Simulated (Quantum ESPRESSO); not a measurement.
# Magnetic state of In2Ni3S2 from several starts

A self-consistent run ends on one state, which hangs on the start. Several orders of In2Ni3S2 are started in Quantum ESPRESSO and their energies compared.

Method: PBEsol; plane waves with GBRV 1.5 PBEsol potentials, no spin-orbit coupling, in Quantum ESPRESSO 7.5.

## 1. The starting structure

It takes space group R-3m (No. 166, trigonal). The conventional cell has a = 5.378 Å, b = 5.378 Å, c = 13.482 Å, α = 90.00°, β = 90.00°, γ = 120.00°. Nearest to In lie 6 Ni at 2.69 Å and 2 S at 3.01 Å. In has 6 Ni at 2.73 Å and 6 S at 3.20 Å nearest. Nearest to Ni lie 2 S at 2.15 Å. Nearest to S lie 3 Ni at 2.15 Å and 4 In at 3.01 to 3.20 Å. Farther neighbours and most contacts between anions are not listed.

The cell comes from Materials Project 2023-11-01, a database of computed structures, and need not be the stable phase.

## 2. Run 1, typed as ferro +++

The signs are those of the starting moments on the seeded atoms, the atoms that are given a moment.

File pw.in:

```
&CONTROL
  calculation = 'scf'
  prefix = 'pwscf'
  outdir = './tmp'
  pseudo_dir = './pseudo'
  disk_io = 'nowf'
/
&SYSTEM
  ibrav = 0
  celldm(1) = 8
  nat = 7
  ntyp = 3
  ecutwfc = 40
  ecutrho = 280
  nbnd = 60
  occupations = 'smearing'
  smearing = 'fd'
  degauss = 0.00734986
  nspin = 2
  starting_magnetization(1) = 0
  starting_magnetization(2) = 0.0556
  starting_magnetization(3) = 0
/
&ELECTRONS
  conv_thr = 1.4d-08
  electron_maxstep = 150
  mixing_beta = 0.3
/
ATOMIC_SPECIES
In    114.8180 in_pbesol_v1.4.uspp.F.UPF
Ni     58.6934 ni_pbesol_v1.4.uspp.F.UPF
S      32.0600 s_pbesol_v1.4.uspp.F.UPF
CELL_PARAMETERS alat
   0.6351469175401    0.3667022438124    1.0615618032122
  -0.6351469175401    0.3667022438124    1.0615618032122
   0.0000000000000   -0.7334044876484    1.0615618032122
ATOMIC_POSITIONS crystal
In      0.5000000000    0.5000000000    0.5000000000
In      0.0000000000    0.0000000000    0.0000000000
Ni      0.5000000000    0.0000000000    0.0000000000
Ni      0.0000000000    0.5000000000    0.0000000000
Ni      0.0000000000    0.0000000000    0.5000000000
S       0.7230808100    0.7230808100    0.7230808100
S       0.2769191900    0.2769191900    0.2769191900
K_POINTS automatic
6 6 6 0 0 0
```

Launch:

```bash
> OMP_NUM_THREADS=1 mpirun -n 4 pw.x -nk 4 -in pw.in > pw.out
```

The log of the run:

```text
Program PWSCF v.7.5 starts

     Message from routine setup:
     using ibrav=0 with symmetry is DISCOURAGED, use correct ibrav instead

     K-points division:     npool     =       4
     Subspace diagonalization in iterative solution of the eigenvalue problem:

     G-vector sticks info
     --------------------
     sticks:   dense  smooth     PW     G-vecs:    dense   smooth      PW
     Sum        2041    1161    353                60111    26009    4315

     Using Slab Decomposition

     bravais-lattice index     =            0
     lattice parameter (alat)  =       8.0000  a.u.
     unit-cell volume          =     759.5463 (a.u.)^3
     number of atoms/cell      =            7
     number of atomic types    =            3
     number of electrons       =        92.00
     number of Kohn-Sham states=           60
     kinetic-energy cutoff     =      40.0000  Ry
     charge density cutoff     =     280.0000  Ry
     scf convergence threshold =      1.4E-08
     mixing beta               =       0.3000
     number of iterations used =            8  plain     mixing
     Exchange-correlation= SLA  PW   PSX  PSC
                           (   1   4  10   8   0   0   0)

     celldm(1)=   8.000000  celldm(2)=   0.000000  celldm(3)=   0.000000
     celldm(4)=   0.000000  celldm(5)=   0.000000  celldm(6)=   0.000000

     crystal axes: (cart. coord. in units of alat)
               a(1) = (   0.635147   0.366702   1.061562 )
               a(2) = (  -0.635147   0.366702   1.061562 )
               a(3) = (   0.000000  -0.733404   1.061562 )

     reciprocal axes: (cart. coord. in units 2 pi/alat)
               b(1) = (  0.787219  0.454501  0.314003 )
               b(2) = ( -0.787219  0.454501  0.314003 )
               b(3) = (  0.000000 -0.909003  0.314003 )

     PseudoPot. # 1 for In read from file:
     in_pbesol_v1.4.uspp.F.UPF
     Pseudo is Ultrasoft + core correction, Zval = 13.0
     Generated by new atomic code, or converted to UPF format
     Using radial grid of  889 points,  6 beta functions with:
                l(1) =   0
                l(2) =   0
                l(3) =   1
                l(4) =   1
                l(5) =   2
                l(6) =   2
     Q(r) pseudized with  6 coefficients,  rinner =    1.400   1.400   1.400
                                                       1.400   1.400

     PseudoPot. # 2 for Ni read from file:
     ni_pbesol_v1.4.uspp.F.UPF
     Pseudo is Ultrasoft + core correction, Zval = 18.0
     Generated by new atomic code, or converted to UPF format
     Using radial grid of  865 points,  6 beta functions with:
                l(1) =   0
                l(2) =   0
                l(3) =   1
                l(4) =   1
                l(5) =   2
                l(6) =   2
     Q(r) pseudized with 10 coefficients,  rinner =    0.980   0.980   0.980
                                                       0.980   0.980

     PseudoPot. # 3 for S  read from file:
     s_pbesol_v1.4.uspp.F.UPF
     Pseudo is Ultrasoft + core correction, Zval =  6.0
     Generated by new atomic code, or converted to UPF format
     Using radial grid of  907 points,  6 beta functions with:
                l(1) =   0
                l(2) =   0
                l(3) =   1
                l(4) =   1
                l(5) =   2
                l(6) =   2
     Q(r) pseudized with  8 coefficients,  rinner =    1.300   1.300   1.300
                                                       1.300   1.300

     atomic species   valence    mass     pseudopotential
     In               13.00   114.81800     In( 1.00)
     Ni               18.00    58.69340     Ni( 1.00)
     S                 6.00    32.06000     S ( 1.00)

     Starting magnetic structure
     atomic species   magnetization
     In              0.000
     Ni              0.056
     S               0.000

     12 Sym. Ops., with inversion, found

   Cartesian axes

     site n.     atom                  positions (alat units)
         1        In     tau(   1) = (   0.0000000  -0.0000000   1.5923427  )
         2        In     tau(   2) = (   0.0000000   0.0000000   0.0000000  )
         3        Ni     tau(   3) = (   0.3175735   0.1833511   0.5307809  )
         4        Ni     tau(   4) = (  -0.3175735   0.1833511   0.5307809  )
         5        Ni     tau(   5) = (   0.0000000  -0.3667022   0.5307809  )
         6        S      tau(   6) = (  -0.0000000  -0.0000000   2.3027849  )
         7        S      tau(   7) = (   0.0000000  -0.0000000   0.8819005  )

     number of k points=    32  Fermi-Dirac smearing, width (Ry)=  0.0073
                       cart. coord. in units 2pi/alat
        k(    1) = (   0.0000000   0.0000000   0.0000000), wk =   0.0046296
        k(    2) = (   0.0000000  -0.1515005   0.0523338), wk =   0.0277778
        k(    3) = (   0.0000000  -0.3030009   0.1046676), wk =   0.0277778
        k(    4) = (   0.0000000   0.4545014  -0.1570014), wk =   0.0138889
        k(    5) = (  -0.1312032  -0.0757502   0.1046676), wk =   0.0277778
        [... 27 further k-points ...]

     Dense  grid:    60111 G-vectors     FFT dimensions: (  60,  60,  60)

     Smooth grid:    26009 G-vectors     FFT dimensions: (  45,  45,  45)

     Check: negative core charge=   -0.000006
     Generating pointlists ...
     new r_m :   0.2620 (alat units)  2.0960 (a.u.) for type    1
     new r_m :   0.2094 (alat units)  1.6754 (a.u.) for type    2
     new r_m :   0.2094 (alat units)  1.6754 (a.u.) for type    3

     Initial potential from superposition of free atoms

     starting charge      82.9999, renormalised to      92.0000
     Starting wfcs are   65 randomized atomic wfcs

     Self-consistent Calculation

     iteration #  1     ecut=    40.00 Ry     beta= 0.30
     Davidson diagonalization with overlap
     ethr =  1.00E-02,  avg # of iterations =  8.0

     total energy              =   -1288.91710047 Ry
     estimated scf accuracy    <     181.56386830 Ry

     total magnetization       =     0.33 Bohr mag/cell
     absolute magnetization    =     0.35 Bohr mag/cell

     iteration #  2     ecut=    40.00 Ry     beta= 0.30
     Davidson diagonalization with overlap
     ethr =  1.00E-02,  avg # of iterations =  4.1

     total energy              =   -1341.60644744 Ry
     estimated scf accuracy    <      72.44513127 Ry

     total magnetization       =     0.13 Bohr mag/cell
     absolute magnetization    =     0.16 Bohr mag/cell

     iteration #  3     ecut=    40.00 Ry     beta= 0.30
     Davidson diagonalization with overlap
     ethr =  1.00E-02,  avg # of iterations =  2.2

     total energy              =   -1341.04504558 Ry
     estimated scf accuracy    <      12.39374419 Ry

     total magnetization       =     0.10 Bohr mag/cell
     absolute magnetization    =     0.21 Bohr mag/cell

     [... further iterations left out ...]

     iteration # 14     ecut=    40.00 Ry     beta= 0.30
     Davidson diagonalization with overlap
     ethr =  2.72E-08,  avg # of iterations =  2.0

     total energy              =   -1343.88926514 Ry
     estimated scf accuracy    <       0.00000129 Ry

     total magnetization       =     0.00 Bohr mag/cell
     absolute magnetization    =     0.01 Bohr mag/cell

     iteration # 15     ecut=    40.00 Ry     beta= 0.30
     Davidson diagonalization with overlap
     ethr =  1.40E-09,  avg # of iterations =  3.3

     total energy              =   -1343.88926596 Ry
     estimated scf accuracy    <       0.00000025 Ry

     total magnetization       =     0.00 Bohr mag/cell
     absolute magnetization    =     0.00 Bohr mag/cell

     iteration # 16     ecut=    40.00 Ry     beta= 0.30
     Davidson diagonalization with overlap
     ethr =  2.69E-10,  avg # of iterations =  3.3

     total energy              =   -1343.88926607 Ry
     estimated scf accuracy    <       0.00000007 Ry

     total magnetization       =     0.00 Bohr mag/cell
     absolute magnetization    =     0.00 Bohr mag/cell

     iteration # 17     ecut=    40.00 Ry     beta= 0.30
     Davidson diagonalization with overlap
     ethr =  7.84E-11,  avg # of iterations =  2.4

     Magnetic moment per site  (integrated on atomic sphere of radius R)
     atom   1 (R=0.262)  charge= 10.6978  magn=  0.0000
     atom   2 (R=0.262)  charge= 10.6643  magn= -0.0000
     atom   3 (R=0.209)  charge= 15.9830  magn=  0.0001
     atom   4 (R=0.209)  charge= 15.9830  magn=  0.0001
     atom   5 (R=0.209)  charge= 15.9830  magn=  0.0001
     atom   6 (R=0.209)  charge=  3.3666  magn=  0.0000
     atom   7 (R=0.209)  charge=  3.3666  magn=  0.0000

     End of self-consistent calculation

     [... lines left out ...]
     the Fermi energy is    12.5583 ev

!    total energy              =   -1343.88926618 Ry
     estimated scf accuracy    <          4.4E-09 Ry
     smearing contrib. (-TS)   =      -0.00816116 Ry
     internal energy E=F+TS    =   -1343.88110503 Ry

     The total energy is F=E-TS. E is the sum of the following terms:
     one-electron contribution =    -953.35921937 Ry
     hartree contribution      =     533.09044507 Ry
     xc contribution           =    -197.45974088 Ry
     ewald contribution        =    -726.15258985 Ry

     total magnetization       =     0.00 Bohr mag/cell
     absolute magnetization    =     0.00 Bohr mag/cell

     convergence has been achieved in  17 iterations

=------------------------------------------------------------------------------=
   JOB DONE.
=------------------------------------------------------------------------------=
```

The job ended after 2.1 min (4 MPI ranks of Arm Neoverse V2, shared host; peak memory 0.78 GiB; 8.4 min of CPU time).

Spin moment in the atom's sphere by atom:

```
atom  spin moment in the atom's sphere (μB)
 In1                                 0.0000
 In2                                 0.0000
 Ni3                                 0.0001
 Ni4                                 0.0001
 Ni5                                 0.0001
  S6                                 0.0000
  S7                                 0.0000
```

This step gave:

```
smearing term TS       : 0.1110 eV
magnetization          : 0 μB
absolute magnetization : 0 μB
final state            : non-magnetic
```

(Continued in part 2 of 2.)

[Logs and program files are shortened in this print: banners, set-up blocks, solver, clock and traceback lines can be left out without a mark of their own.]

[Logs are printed without paths, hosts, clocks, repeated set-up lines and the standing remarks that a program may print on its own settings, such as how far it seeks lower states.]

[Hosts, paths, dates, database ids (printed as entryN), source tags and the programs' standing remarks are cut or masked in the printed files.]

[Where a cell is said to come from a database of computed structures, the database is the Materials Project.]
